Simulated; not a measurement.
Records of electronic-structure calculations.

```cif
data_ag10c
_symmetry_space_group_name_H-M 'P 1'
_symmetry_Int_Tables_number 1
_cell_length_a 8.1800
_cell_length_b 2.8921
_cell_length_c 23.7315
_cell_angle_alpha 90.000
_cell_angle_beta 90.000
_cell_angle_gamma 90.000
_cell_volume 561.42
loop_
_atom_site_label
_atom_site_type_symbol
_atom_site_fract_x
_atom_site_fract_y
_atom_site_fract_z
_atom_site_occupancy
Ag1 Ag 0.00000 0.00000 0.35817 1
Ag2 Ag 0.50000 0.00000 0.35817 1
Ag3 Ag 0.25000 0.50000 0.41911 1
Ag4 Ag 0.75000 0.50000 0.41911 1
Ag5 Ag 0.99516 0.00000 0.48282 1
Ag6 Ag 0.50484 0.00000 0.48282 1
Ag7 Ag 0.25000 0.50000 0.54366 1
Ag8 Ag 0.75000 0.50000 0.55054 1
Ag9 Ag 0.99092 0.00000 0.61478 1
Ag10 Ag 0.50908 0.00000 0.61478 1
C11 C 0.25000 0.00000 0.61441 1
_calc_subject 'Simulated STM of Ag(110)-(1x2)-C, longbridge site'
_calc_method 'plane-wave DFT, PBE, built-in PAW; Tersoff-Hamann images (and 3 further levels or steps)'
_calc_program 'unnamed code'
_calc_settings_of_one_run 'cutoff 420 eV, 8×20×1 k-mesh, Fermi-Dirac occupations, smearing width 0.05 eV, surface Ag(110)-(1x2)-C, longbridge site, biases (-0.1, -0.5, -1, 0.1, 0.5, 1) V, heights (3.5) Å, PAW set soft 2'
_calc_cost '6 runs, 8 min in all on 4 threads of Intel Xeon Platinum 8375C at 2.90GHz (Ice Lake), shared host (the runs of this entry)'
_calc_notes 'The program’s warnings: xc potential rough in thin density. Windows of 0.1 eV or less hold few states of the mesh, so their images are sensitive to sampling. The in-plane cell was held at the value typed in, not relaxed. Spin-orbit coupling is left out, which matters for the bands of elements this heavy.'
_calc_work_function '4.88 eV'
_calc_filled_states_sample_bias_minus_0p1_v_setpoint_the_mean_density_at_3p5_a 'corrugation 0.38 Å, highest over Ag'
_calc_filled_states_sample_bias_minus_0p5_v_setpoint_the_mean_density_at_3p5_a 'corrugation 0.32 Å, highest over C'
_calc_filled_states_sample_bias_minus_1_v_setpoint_the_mean_density_at_3p5_a 'corrugation 0.28 Å, highest 0.8 Å off the nearest upper atom (Ag)'
_calc_empty_states_sample_bias_plus_0p1_v_setpoint_the_mean_density_at_3p5_a 'corrugation 0.52 Å, highest over Ag'
_calc_empty_states_sample_bias_plus_0p5_v_setpoint_the_mean_density_at_3p5_a 'corrugation 0.46 Å, highest over Ag'
_calc_empty_states_sample_bias_plus_1_v_setpoint_the_mean_density_at_3p5_a 'corrugation 0.35 Å, highest over Ag'
```

[Logs are printed without paths, hosts, clocks, repeated set-up lines and the standing remarks that a program may print on its own settings, such as how far it seeks lower states.]

[Hosts, paths, dates, database ids (printed as entryN), source tags and the programs' standing remarks are cut or masked in the printed files.]
